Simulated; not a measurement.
# The potential step between two gates: 1T-PtSSe bilayer, AA

Two oppositely charged gates put a neutral stack in a displacement field D. The voltage between them is D/ε₀ times an electrical distance, shorter than the real one because the stack screens.

How it was computed: unnamed code, plane waves with PAW datasets (the program's set soft_2), PBE-D3(BJ); isolated slab, charged sheets 5 Å from the outer atoms behind model barriers, atoms held. Voltages count from the uncharged case.

| run | D/ε₀ (V/nm) | step in an electron's potential, upper less lower gate (eV) |
| --- | --- | --- |
| run 1 | −1.810 | −1.475 |
| run 2 | 0.000 | 0.000 |
| run 3 | 0.905 | 0.737 |
| run 4 | 1.810 | 1.473 |
| run 5 | 2.714 | 2.209 |
| run 6 | 3.619 | ? |

**Question.** What value belongs in the row marked “?”, and how far can the other rows tell?

A least-squares line through the 5 rows shown has slope 0.8143 and intercept −0.0006; no row lies more than 0.001 eV off it. The size of the slope, 0.814 nm, is the electrical distance; the sheets are 1.740 nm apart, and screening reaches beyond the outer atoms. At 3.619 it gives 0.8143 × 3.619 + (−0.0006) = 2.946 eV, beyond the rows fitted. Rounding and scatter of the rows alone allow about ±0.001 eV there.

The run itself gives 2.944 eV: a miss of −0.002 eV, or 0.1 % of the value. Screening stays linear to within 1 % over this range.

Caveats: The gates are model sheets, not atoms. Spin-orbit coupling is left out, which changes the bands of elements this heavy.

Measured cost of this study's runs, whether or not they are used above (PBE-D3(BJ), PtSeS, 6 atoms, cutoff 420 eV), all on 4 threads of Arm Neoverse V1, shared host:

| run | k-mesh | runs | wall time |
| --- | --- | --- | --- |
| cell relaxation | 12×12×1 | 1 | 2 min |
| SCF, bands and DOS | 24×24×1 | 3 | 1.8 to 1.9 min each |
| SCF and bands | 24×24×1 | 3 | 1.8 to 1.9 min each |
